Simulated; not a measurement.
## antimonene 3 layers, AB: dipole of the cell against applied field, fitted and tested on a withheld row

System: antimonene 3 layers, AB, 6 Sb in the cell. Cell as run: a = 4.146, b = 4.146, c = 28.914 Å, angles 90.0, 90.0, 120.0°, 6 atoms. From the study “3-layer antimonene (AB) in a perpendicular field”.

Method: plane-wave DFT, PBE-D3(BJ), built-in PAW; response to a field along the normal, atoms held. There is no gap over 0.03 eV, with or without the field. The field series itself is without spin-orbit coupling.

Results; the value marked ? is withheld:

```
applied field (V/Å)  dipole of the cell (e·Å)
               -0.2                         ?
               -0.1                   -0.1140
                  0                   -0.0036
                0.1                    0.1065
                0.2                    0.2166
               0.35                    0.3816
```

**Question.** Fit the rows given and predict the dipole of the cell at applied field = -0.2 V/Å.

**Law.** In a weak field the induced dipole is proportional to the field, so the points should lie on a straight line whose intercept is the permanent dipole. In symbols, p = c0 + c1 F, with dipole of the cell in e·Å.

**Fit.** Least squares on 5 rows: the means are 0.11 for F and 0.11742 for the value; the sums about the means are Sxx = 0.122 and Sxy = 0.134349. So c1 = Sxy/Sxx = 1.10122 and c0 = 0.11742 − c1 × 0.11 = -0.0037143.

```
applied field (V/Å)  computed       fit  computed − fit
               -0.1   -0.1140  -0.11384        -0.00016
                  0   -0.0036  -0.00371         0.00011
                0.1    0.1065   0.10641         0.00009
                0.2    0.2166   0.21653         0.00007
               0.35    0.3816   0.38171        -0.00011
```

The slope, 1.1 e Å²/V, is the response of the cell; times 14.40 eV Å it is a polarisability volume α of 15.9 Å³. Over the cell's area of 14.89 Å², 4πα/A = 13.4 Å, which in a slab model is d (1 − 1/ε).

**Prediction.** At applied field = -0.2 V/Å the law predicts -0.22396 e·Å. The computed value is -0.2245 e·Å, 0.00054 below the prediction (0.2 % of it). The row lies beyond the fitted rows, so this is an extrapolation. The miss is 4.7 times the rms residual of the fit, 0.00011.

Measured cost of this study's runs, whether or not they are used above (PBE-D3(BJ), Sb, 6 atoms, k-mesh 12×12×1, cutoff 420 eV), all on 4 threads of Arm Neoverse V2, shared host:

| run | runs | wall time |
| --- | --- | --- |
| SCF, bands and DOS | 2 | 39 to 41 s each |
| SCF and bands | 4 | 31 s each |

[Logs are printed without paths, hosts, clocks, repeated set-up lines and the standing remarks that a program may print on its own settings, such as how far it seeks lower states.]

[Hosts, paths, dates, database ids (printed as entryN), source tags and the programs' standing remarks are cut or masked in the printed files.]

[Maps of the electrostatic potential energy from the program leave out the sawtooth potential of an applied field or a dipole correction, so their vacuum need not be flat; planar profiles and work functions include it.]
